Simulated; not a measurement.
# Simulated STM of Cu(100)-c(2x2)-Au surface alloy, part 3 of 3

Wanted: filled- and empty-state images of Cu(100)-c(2x2)-Au surface alloy.

Plane-wave DFT, LDA, built-in PAW (the session's first sound run).

So far, work function, upper face (eV): step 2 (relaxation) 5.26; step 3 (band densities for the images) 5.29.

**4. Another functional: hamiltonian.xc = "pbe"**

This step: plane-wave DFT, PBE, built-in PAW; Tersoff-Hamann images, but for the change named below.

The geometry is kept and the functional is PBE; other changes against the main runs: but for the change named below files.

File input.yaml:

```yaml
crystal:
  lattice:
    - [3.61, 0.0, 0.0]
    - [0.0, 3.61, 0.0]
    - [0.0, 0.0, 22.779]
  atoms:
    - { symbol: Cu, position: [0.0, 0.5, 0.373150709] }
    - { symbol: Cu, position: [0.5, 0.0, 0.373150709] }
    - { symbol: Cu, position: [0.0, 0.0, 0.4523903595] }
    - { symbol: Cu, position: [0.5, 0.5, 0.4523903595] }
    - { symbol: Cu, position: [0.0, 0.5, 0.5270353485] }
    - { symbol: Cu, position: [0.5, 0.0, 0.5270353485] }
    - { symbol: Cu, position: [0.0, 0.0, 0.6035850526] }
    - { symbol: Au, position: [0.5, 0.5, 0.6098358451] }
kpoints:
  mp_grid: { grid: [16, 16, 1] }
hamiltonian:
  xc: pbe
scf:
  occupations: { method: fermi_dirac, width: 0.05 }
  convergence: { dr2_threshold: 1.0e-09 }
  n_extra_bands: 18
efield:
  axis: 3
  dipole_correction: true
  ramp_position: 0.97
  ramp_width: 0.06
output:
  band_densities: [{ e_range: [-0.7, 0] }, { e_range: [0, 0.7] }]
  write_potential: true
  write_density: true
  volumetric_format: npy
```

Run with:

```bash
$ dft run input.yaml --threads 4 --pin off --max-ram 6144MiB --backend cpu --events-out ev --progress --plain --runs-dir out
```

Numbers of over 12 decimals in the logs are rounded to 6 here.

The program printed:

```text
[...]
Crystal: 8 atoms, lattice volume = 296.858 Å³
Basis set: ecut = 420 eV, 5781 PW (Γ)
Bands: 94, of which v1, the nominal top of the filled ones, is band 76 counted from 1 (75 counted from 0)
Symmetry: 8 space group operations
[...]
k-points: 45 of 256
[...]
SCF iter   1: F=—  HF=-59523.387370 eV  |F-HF|=—  |Δ(HF+E_count)|=         —  Δρ=2.21e-3  dr2=9.48e-2  ethr=1.77e-3  p=-0.014 e·Å  D=-8.27e-3 V/Å  ΔV_dip=0.19 eV  dr2_dipole=1.16e-2  V_vac-E_F(+/−)=4.67/4.48 eV  ⟨swp⟩=7.3  Hψ=17976  notcnv=0  defer=208
[...]
SCF iter  13: F=-59523.397511 eV  HF=-59523.397511 eV  |F-HF|=3.71e-9  |Δ(HF+E_count)|=   2.34e-9  Δρ=3.38e-7  dr2=2.44e-10  ethr=1.00e-12  p=-0.021 e·Å  D=-1.27e-2 V/Å  ΔV_dip=0.29 eV  dr2_dipole=5.96e-13  V_vac-E_F(+/−)=4.89/4.60 eV  ⟨swp⟩=14.4  Hψ=17732  notcnv=0
SCF 1 converged in 13 iterations: F = -59523.397511 eV  dr2 = 2.44e-10
[...]
SCF converged after 13 iterations
Free energy (F): -59523.397511 eV
[...]
Internal energy: -59523.376235 eV  (E = F + TS)
E sigma→0 (E₀):  -59523.386873 eV
Entropy (-TS):   -0.021276 eV (-2.660 meV/atom)
Fermi energy:    2.735739 eV
Dipole field:    D = -0.012710 V/Å  (p = -0.020851 e·Å, saw-weighted, corrected)
Work function:   Φ+ = 4.8891 eV   Φ− = 4.5996 eV
[...]
--- Band table (eV; the first three rows and the last of 45) ---
  k-point 0: bands = [... 72 lower, 1.3122, 1.6998, 1.8925, 2.2189, 3.9600, 5.1325, 5.1325, 7.1815, ... 14 higher]
  k-point 1: bands = [... 72 lower, 1.3069, 1.6641, 1.8256, 2.3235, 4.0692, 4.8111, 5.2493, 7.1456, ... 14 higher]
  k-point 2: bands = [... 72 lower, 1.2880, 1.5631, 1.6623, 2.5940, 4.0577, 4.3759, 5.5721, 6.2026, ... 14 higher]
  k-point 44: bands = [... 72 lower, 2.3891, 2.3891, 2.4543, 2.6399, 2.6588, 2.6588, 2.6895, 2.6926, ... 14 higher]
--- Band densities, each state counted as filled ---
  window                                       electrons  max residual (eV)  cut levels
  e_range: [-0.7, 0]                            1.914062             2.4e-6           0
  e_range: [0, 0.7]                             1.750000             3.5e-4           0
```

Run time: 46 s. Hardware: 4 threads of Arm Neoverse V2, shared host; peak memory 1.7 GiB.

This step gave:

```
energy at zero smearing        : -59523.3869 eV
work function, upper face      : 4.889 eV
work function, lower face      : 4.600 eV
dipole along the normal        : -0.02085 e·Å
decay constant at -0.7 V       : 1.178 Å⁻¹
decay constant at +0.7 V       : 1.134 Å⁻¹
step between the vacuum levels : 0.2895 eV
```

Tip height over the top atom over a1 and a2. Constant current at the density 1.939e-04 e/Å^3, sample bias -0.7 V.

Ten even steps from '_' (2.95 Å) to '@' (3.10 Å):
```
____________________............__________________
________________....................______________
____________......::::::::::::::::......__________
__________....::::::------------::::::....________
________....::::----============----::::....______
______....::::--====++++++++++++====--::::....____
______..::::--==++++************++++==--::::..____
____....::--==++++**############**++++==--::....__
____..::::--==++**##%%%%%%%%%%%%##**++==--::::..__
__....::--==++**##%%%%@@@@@@@@%%%%##**++==--::....
__....::--==++**##%%@@@@@@@@@@@@%%##**++==--::....
......::--==++**##%%@@@@@@@@@@@@%%##**++==--::....
......::--==++**##%%@@@@@@@@@@@@%%##**++==--::....
__....::--==++**##%%@@@@@@@@@@@@%%##**++==--::....
__....::--==++**##%%%%@@@@@@@@%%%%##**++==--::....
____..::::--==++**##%%%%%%%%%%%%##**++==--::::..__
____....::--==++++**############**++++==--::....__
______..::::--==++++************++++==--::::..____
______....::::--====++++++++++++====--::::....____
________....::::----============----::::....______
__________....::::::------------::::::....________
____________......::::::::::::::::......__________
________________....................______________
____________________............__________________
________________________....______________________
```
Columns: a1 from 0 to 0.96; rows upwards: a2 from 0 to 0.96.

Tip height over the top atom over a1 and a2. Constant current at the density 2.045e-04 e/Å^3, sample bias +0.7 V.

Ten even steps from '0' (2.94 Å) to '9' (3.09 Å):
```
0000001111222222111100000
0000011112222222211110000
0000011222333333222110000
0000112233344443332211000
0011122334455554433221110
0111223445566665544322111
1112234456667766654432211
1112334566778877665433211
1122345667888888766543221
1223345678899998876543322
2223456678999999876654322
2223456788999999887654322
2223456788999999887654322
2223456678999999876654322
1223345678899998876543322
1122345667888888766543221
1112334566778877665433211
1112234456667766654432211
0111223445566665544322111
0011122334455554433221110
0000112233344443332211000
0000011222333333222110000
0000011112222222211110000
0000001111222222111100000
0000000111122221111000000
```
Columns: a1 from 0 to 0.96; rows upwards: a2 from 0 to 0.96.

The work function comes to 4.89 eV, -0.40 eV from the first level.

**5. Another functional: hamiltonian.xc = "rpbe"**

This step: plane-wave DFT, RPBE, built-in PAW; Tersoff-Hamann images, but for the change named below.

The geometry is kept and the functional is RPBE; other changes against the main runs: but for the change named below files.

Edit input.yaml of step 4 so:

```diff
@@ -17,3 +17,3 @@
 hamiltonian:
-  xc: pbe
+  xc: rpbe
 scf:
```

The program printed:

```text
[...]
Crystal: 8 atoms, lattice volume = 296.858 Å³
Basis set: ecut = 420 eV, 5781 PW (Γ)
Bands: 94, of which v1, the nominal top of the filled ones, is band 76 counted from 1 (75 counted from 0)
Symmetry: 8 space group operations
[...]
k-points: 45 of 256
[...]
SCF iter   1: F=—  HF=-59574.056651 eV  |F-HF|=—  |Δ(HF+E_count)|=         —  Δρ=5.96e-3  dr2=1.30e-1  ethr=1.77e-3  p=-0.014 e·Å  D=-8.27e-3 V/Å  ΔV_dip=0.19 eV  dr2_dipole=1.51e-2  V_vac-E_F(+/−)=4.55/4.37 eV  ⟨swp⟩=7.2  Hψ=17911  notcnv=0  defer=207
[...]
SCF iter  13: F=-59574.057348 eV  HF=-59574.057348 eV  |F-HF|=1.38e-9  |Δ(HF+E_count)|=   1.23e-9  Δρ=5.00e-7  dr2=5.45e-10  ethr=1.00e-12  p=-0.021 e·Å  D=-1.25e-2 V/Å  ΔV_dip=0.29 eV  dr2_dipole=3.70e-12  V_vac-E_F(+/−)=4.71/4.42 eV  ⟨swp⟩=14.1  Hψ=17685  notcnv=0
SCF 1 converged in 13 iterations: F = -59574.057348 eV  dr2 = 5.45e-10
[...]
SCF converged after 13 iterations
Free energy (F): -59574.057348 eV
[...]
Internal energy: -59574.035962 eV  (E = F + TS)
E sigma→0 (E₀):  -59574.046655 eV
Entropy (-TS):   -0.021386 eV (-2.673 meV/atom)
Fermi energy:    2.904586 eV
Dipole field:    D = -0.012528 V/Å  (p = -0.020553 e·Å, saw-weighted, corrected)
Work function:   Φ+ = 4.7092 eV   Φ− = 4.4238 eV
[...]
--- Band table (eV; the first three rows and the last of 45) ---
  k-point 0: bands = [... 72 lower, 1.4756, 1.8637, 2.0486, 2.3957, 4.1259, 5.3070, 5.3070, 7.1146, ... 14 higher]
  k-point 1: bands = [... 72 lower, 1.4704, 1.8281, 1.9823, 2.4993, 4.2343, 4.9854, 5.4235, 7.1596, ... 14 higher]
  k-point 2: bands = [... 72 lower, 1.4519, 1.7271, 1.8210, 2.7681, 4.2317, 4.5386, 5.7459, 6.3789, ... 14 higher]
  k-point 44: bands = [... 72 lower, 2.5531, 2.5531, 2.6154, 2.8003, 2.8270, 2.8270, 2.8518, 2.8555, ... 14 higher]
--- Band densities, each state counted as filled ---
  window                                       electrons  max residual (eV)  cut levels
  e_range: [-0.7, 0]                            1.914062             2.2e-6           0
  e_range: [0, 0.7]                             1.750000             3.8e-4           0
```

It took 47 s on 4 threads; peak memory 1.7 GiB.

This step gave:

```yaml
energy_at_zero_smearing: -59574.0467 eV
work_function_upper_face: 4.709 eV
work_function_lower_face: 4.424 eV
dipole_along_the_normal: -0.02055 e·Å
decay_constant_at_minus_0p7_v: 1.148 Å⁻¹
decay_constant_at_plus_0p7_v: 1.102 Å⁻¹
step_between_the_vacuum_levels: 0.2854 eV
```

Tip height over the top atom over a1 and a2. Constant current at the density 2.123e-04 e/Å^3, sample bias -0.7 V.

Ten even steps from '0' (2.95 Å) to '9' (3.10 Å):
```
0000000000111111000000000
0000000111111111111000000
0000001112222222211100000
0000011222333333222110000
0000112233444444332211000
0001123344555555443321100
0011223455666666554322110
0011234556777777655432110
0012234567888888765432210
0112345678899998876543211
0112345678999999876543211
1112345678999999876543211
1112345678999999876543211
0112345678999999876543211
0112345678899998876543211
0012234567888888765432210
0011234556777777655432110
0011223455666666554322110
0001123344555555443321100
0000112233444444332211000
0000011222333333222110000
0000001112222222211100000
0000000111111111111000000
0000000000111111000000000
0000000000001100000000000
```
Columns: a1 from 0 to 0.96; rows upwards: a2 from 0 to 0.96.

Tip height over the top atom over a1 and a2. Constant current at the density 2.252e-04 e/Å^3, sample bias +0.7 V.

Ten even steps from '0' (2.94 Å) to '9' (3.10 Å):
```
0000001111222222111100000
0000011122222222221110000
0000111222333333222111000
0001112233344443332211100
0011122344455554443221110
1111223445566665544322111
1112234456667766654432211
1122344567778877765443221
1122345677888888776543221
1223345678899998876543322
2223456678999999876654322
2223456788999999887654322
2223456788999999887654322
2223456678999999876654322
1223345678899998876543322
1122345677888888776543221
1122344567778877765443221
1112234456667766654432211
1111223445566665544322111
0011122344455554443221110
0001112233344443332211100
0000111222333333222111000
0000011122222222221110000
0000001111222222111100000
0000001111122221111100000
```
Columns: a1 from 0 to 0.96; rows upwards: a2 from 0 to 0.96.

The work function comes to 4.71 eV, -0.58 eV from the first level.

**6. The same run with other settings**

This step: plane-wave DFT, LDA, built-in PAW; Tersoff-Hamann images.

A run with a changed input: it repeats the earlier run that gave the images with kpoints.mp_grid.grid from [16, 16, 1] to [4, 4, 1]; its output block differs too.

Edit input.yaml of step 5 so:

```diff
@@ -15,5 +15,5 @@
 kpoints:
-  mp_grid: { grid: [16, 16, 1] }
+  mp_grid: { grid: [4, 4, 1] }
 hamiltonian:
-  xc: rpbe
+  xc: lda
 scf:
```

The program printed:

```text
[...]
Crystal: 8 atoms, lattice volume = 296.858 Å³
Basis set: ecut = 420 eV, 5781 PW (Γ)
Bands: 94, of which v1, the nominal top of the filled ones, is band 76 counted from 1 (75 counted from 0)
Symmetry: 8 space group operations
[...]
k-points: 6 of 16
[...]
SCF iter   1: F=—  HF=-58752.198869 eV  |F-HF|=—  |Δ(HF+E_count)|=         —  Δρ=1.38e-2  dr2=3.97e-1  ethr=1.77e-3  p=-0.014 e·Å  D=-8.27e-3 V/Å  ΔV_dip=0.19 eV  dr2_dipole=3.87e-2  V_vac-E_F(+/−)=4.89/4.70 eV  ⟨swp⟩=7.5  Hψ=2436  notcnv=0  defer=25
[...]
SCF iter  13: F=-58752.132534 eV  HF=-58752.132534 eV  |F-HF|=3.83e-9  |Δ(HF+E_count)|=   2.33e-9  Δρ=4.10e-7  dr2=2.70e-10  ethr=1.00e-12  p=-0.030 e·Å  D=-1.81e-2 V/Å  ΔV_dip=0.41 eV  dr2_dipole=8.58e-16  V_vac-E_F(+/−)=5.05/4.64 eV  ⟨swp⟩=3.3  Hψ=1287  notcnv=0
SCF 1 converged in 13 iterations: F = -58752.132534 eV  dr2 = 2.70e-10
[...]
SCF converged after 13 iterations
Free energy (F): -58752.132534 eV
[...]
Internal energy: -58752.123174 eV  (E = F + TS)
E sigma→0 (E₀):  -58752.127854 eV
Entropy (-TS):   -0.009360 eV (-1.170 meV/atom)
Fermi energy:    2.549385 eV
Dipole field:    D = -0.018053 V/Å  (p = -0.029617 e·Å, saw-weighted, corrected)
Work function:   Φ+ = 5.0522 eV   Φ− = 4.6410 eV
[...]
--- Band table (eV; the first three rows and the last of 6) ---
  k-point 0: bands = [... 72 lower, 0.9785, 1.3346, 1.6416, 1.8797, 3.6404, 4.8353, 4.8353, 7.0698, ... 14 higher]
  k-point 1: bands = [... 72 lower, 0.9367, 1.0468, 1.1471, 2.0533, 3.0767, 3.8409, 5.0219, 5.9946, ... 14 higher]
  k-point 2: bands = [... 72 lower, 0.8705, 0.9217, 1.2067, 1.2798, 2.6736, 2.7752, 5.2542, 5.5966, ... 14 higher]
  k-point 5: bands = [... 72 lower, 2.0671, 2.0671, 2.1774, 2.3574, 2.3839, 2.3906, 2.3906, 2.3962, ... 14 higher]
--- Band densities, each state counted as filled ---
  window                                       electrons  max residual (eV)  cut levels
  e_range: [-0.7, 0]                            1.625000             2.7e-6           0
  e_range: [0, 0.7]                             2.500000             4.5e-4           0
```

It took 5.5 s on 4 threads; peak memory 0.86 GiB.

```csv
quantity,this run,earlier run,difference
"work function, upper face (eV)",5.052,5.287,-0.23
"work function, lower face (eV)",4.641,4.957,-0.32
dipole along the normal (e·Å),-0.02962,-0.02370,-0.0059
decay constant at -0.7 V (Å⁻¹),1.201,1.235,-0.034
"corrugation at -0.7 V, setpoint from 3 Å (Å)",0.06794,0.1403,-0.072
decay constant at +0.7 V (Å⁻¹),1.175,1.192,-0.017
"corrugation at +0.7 V, setpoint from 3 Å (Å)",0.1972,0.1477,0.050
```

What moves beyond 0.01 in its unit (for the dipole 0.5 % and 5e-5 e·Å, for corrugations under 0.1 Å a tenth of their size): dipole along the normal (-0.00592 e·Å), work function, lower face (-0.317 eV), work function, upper face (-0.234 eV), corrugation at -0.7 V, setpoint from 3 Å (-0.0724 Å) and corrugation at +0.7 V, setpoint from 3 Å (+0.0496 Å), among others.

The change shows in the results, which are not taken further.

**7. A changed input**

An input spoilt on purpose, to show how the run answers: it repeats the earlier run that gave the images with crystal.lattice to [[6.82191122, 0.0, 0.0], [0.0, 6.82191122, 0.0], [0.0, 0.0, 43.04607083]], and scf.max_iter set to 50; its output block differs too.

The cell differs from the one that the last finished run ended in (a 3.610 → 6.822 Å, b 3.610 → 6.822 Å, c 22.779 → 43.046 Å).

Edit input.yaml of step 6 so:

```diff
@@ -2,5 +2,5 @@
   lattice:
-    - [3.61, 0.0, 0.0]
-    - [0.0, 3.61, 0.0]
-    - [0.0, 0.0, 22.779]
+    - [6.82191122, 0.0, 0.0]
+    - [0.0, 6.82191122, 0.0]
+    - [0.0, 0.0, 43.04607083]
   atoms:
@@ -15,3 +15,3 @@
 kpoints:
-  mp_grid: { grid: [4, 4, 1] }
+  mp_grid: { grid: [16, 16, 1] }
 hamiltonian:
@@ -22,2 +22,3 @@
   n_extra_bands: 18
+  max_iter: 50
 efield:
```

The program printed:

```text
[...]
Crystal: 8 atoms, lattice volume = 2003.298 Å³
Basis set: ecut = 420 eV, 39107 PW (Γ)
Bands: 94, of which v1, the nominal top of the filled ones, is band 76 counted from 1 (75 counted from 0)
Symmetry: 8 space group operations
[...]
k-points: 45 of 256
[...]
SCF iter   1: F=—  HF=-58721.617666 eV  |F-HF|=—  |Δ(HF+E_count)|=         —  Δρ=5.52e-3  dr2=1.16e1  ethr=1.77e-3  p=-0.310 e·Å  D=-2.80e-2 V/Å  ΔV_dip=1.20 eV  dr2_dipole=3.08e0  V_vac-E_F(+/−)=5.65/4.45 eV  ⟨swp⟩=8.7  Hψ=18004  notcnv=0  defer=254
[...]
SCF iter  17: F=-58721.293906 eV  HF=-58721.293906 eV  |F-HF|=1.65e-8  |Δ(HF+E_count)|=   3.09e-8  Δρ=1.02e-7  dr2=6.49e-10  ethr=1.00e-12  p=-0.182 e·Å  D=-1.65e-2 V/Å  ΔV_dip=0.71 eV  dr2_dipole=7.00e-11  V_vac-E_F(+/−)=5.58/4.87 eV  ⟨swp⟩=19.9  Hψ=20907  notcnv=0
SCF 1 converged in 17 iterations: F = -58721.293906 eV  dr2 = 6.49e-10
[...]
WARN: The input density's exchange-correlation potential varies sharply where the density is thin. Do not read a vacuum level from v_tot or v_xc, or from such a field of the output density. On a cell that repeats whose density bears no net charge and no dipole along the vacuum's axis use v_es (v_loc + v_h of the components); under efield.dipole_correction with no amplitude use v_es + v_field, which holds any external [...]
SCF converged after 17 iterations
Free energy (F): -58721.293906 eV
[...]
Internal energy: -58721.181925 eV  (E = F + TS)
E sigma→0 (E₀):  -58721.237915 eV
Entropy (-TS):   -0.111981 eV (-13.998 meV/atom)
Fermi energy:    -4.072439 eV
Dipole field:    D = -0.016457 V/Å  (p = -0.182196 e·Å, saw-weighted, corrected)
Work function:   Φ+ = 5.5781 eV   Φ− = 4.8697 eV
[...]
--- Band table (eV; the first three rows and the last of 45) ---
  k-point 0: bands = [... 72 lower, -4.7027, -4.6876, -4.4836, -3.8430, -3.5941, -3.5727, -3.5543, -3.5284, ... 14 higher]
  k-point 1: bands = [... 72 lower, -4.7030, -4.6885, -4.4759, -3.8401, -3.6219, -3.5819, -3.5677, -3.5426, ... 14 higher]
  k-point 2: bands = [... 72 lower, -4.7040, -4.6910, -4.4532, -3.8331, -3.7180, -3.6223, -3.5814, -3.5740, ... 14 higher]
  k-point 44: bands = [... 72 lower, -4.2243, -4.2105, -4.1876, -4.1876, -4.1274, -4.0572, -4.0572, -4.0127, ... 14 higher]
--- Band densities, each state counted as filled ---
  window                                       electrons  max residual (eV)  cut levels
  e_range: [-0.7, 0]                           25.906250             2.9e-6           0
  e_range: [0, 0.7]                             8.046875             1.1e-5           0
```

Run time: 5.2 min. Hardware: 4 threads; peak memory 4.9 GiB; 21 min of CPU time.

```csv
quantity,this run,earlier run,difference
"work function, upper face (eV)",5.578,5.287,0.29
"work function, lower face (eV)",4.870,4.957,-0.088
dipole along the normal (e·Å),-0.1822,-0.02370,-0.16
decay constant at -0.7 V (Å⁻¹),1.288,1.235,0.053
"corrugation at -0.7 V, setpoint from 3 Å (Å)",1.370,0.1403,1.2
decay constant at +0.7 V (Å⁻¹),1.287,1.192,0.095
"corrugation at +0.7 V, setpoint from 3 Å (Å)",1.825,0.1477,1.7
```

What moves beyond 0.01 in its unit (for the dipole 0.5 % and 5e-5 e·Å, for corrugations under 0.1 Å a tenth of their size): dipole along the normal (-0.158 e·Å), corrugation at +0.7 V, setpoint from 3 Å (+1.68 Å), corrugation at -0.7 V, setpoint from 3 Å (+1.23 Å), work function, upper face (+0.292 eV) and decay constant at +0.7 V (+0.0947 Å⁻¹), among others.

The fault (a lattice typed in bohr) shows in the results, which are not taken further.

**8. What came out**

| Item | Value |
| --- | --- |
| work function | 5.29 eV |
| filled states, sample bias -0.2 V, setpoint the mean density at 3 Å | corrugation 0.13 Å, highest over Au |
| filled states, sample bias -0.2 V, setpoint the mean density at 5 Å | corrugation 0.036 Å, highest over Au |
| filled states, sample bias -0.7 V, setpoint the mean density at 3 Å | corrugation 0.14 Å, highest over Au |
| filled states, sample bias -0.7 V, setpoint the mean density at 5 Å | corrugation 0.038 Å, highest over Au |
| filled states, sample bias -1.5 V, setpoint the mean density at 3 Å | corrugation 0.14 Å, highest over Au |
| filled states, sample bias -1.5 V, setpoint the mean density at 5 Å | corrugation 0.040 Å, highest over Au |
| empty states, sample bias +0.2 V, setpoint the mean density at 3 Å | corrugation 0.095 Å, highest over Au |
| empty states, sample bias +0.2 V, setpoint the mean density at 5 Å | corrugation 0.017 Å, highest over Au |
| empty states, sample bias +0.7 V, setpoint the mean density at 3 Å | corrugation 0.15 Å, highest over Au |
| empty states, sample bias +0.7 V, setpoint the mean density at 5 Å | corrugation 0.042 Å, highest over Au |
| empty states, sample bias +1.5 V, setpoint the mean density at 3 Å | corrugation 0.16 Å, highest over Au |
| empty states, sample bias +1.5 V, setpoint the mean density at 5 Å | corrugation 0.046 Å, highest over Au |

**Reading.** The bright spots lie over Au in the filled states and over Au in the empty states, with corrugations from 0.017 to 0.16 Å. Between 3 and 5 Å the density falls as exp(−2κz) with κ from 1.12 to 1.27 Å⁻¹, so the current drops by a factor of 9.3 to 13 per ångström. The Tersoff-Hamann model takes an s-wave tip and leaves out forces between tip and sample. The in-plane cell was held at the value typed in, not relaxed. Spin-orbit coupling is left out, which matters for the bands of elements this heavy.

[Logs are printed without paths, hosts, clocks, repeated set-up lines and the standing remarks that a program may print on its own settings, such as how far it seeks lower states.]

[Hosts, paths, dates, database ids (printed as entryN), source tags and the programs' standing remarks are cut or masked in the printed files.]
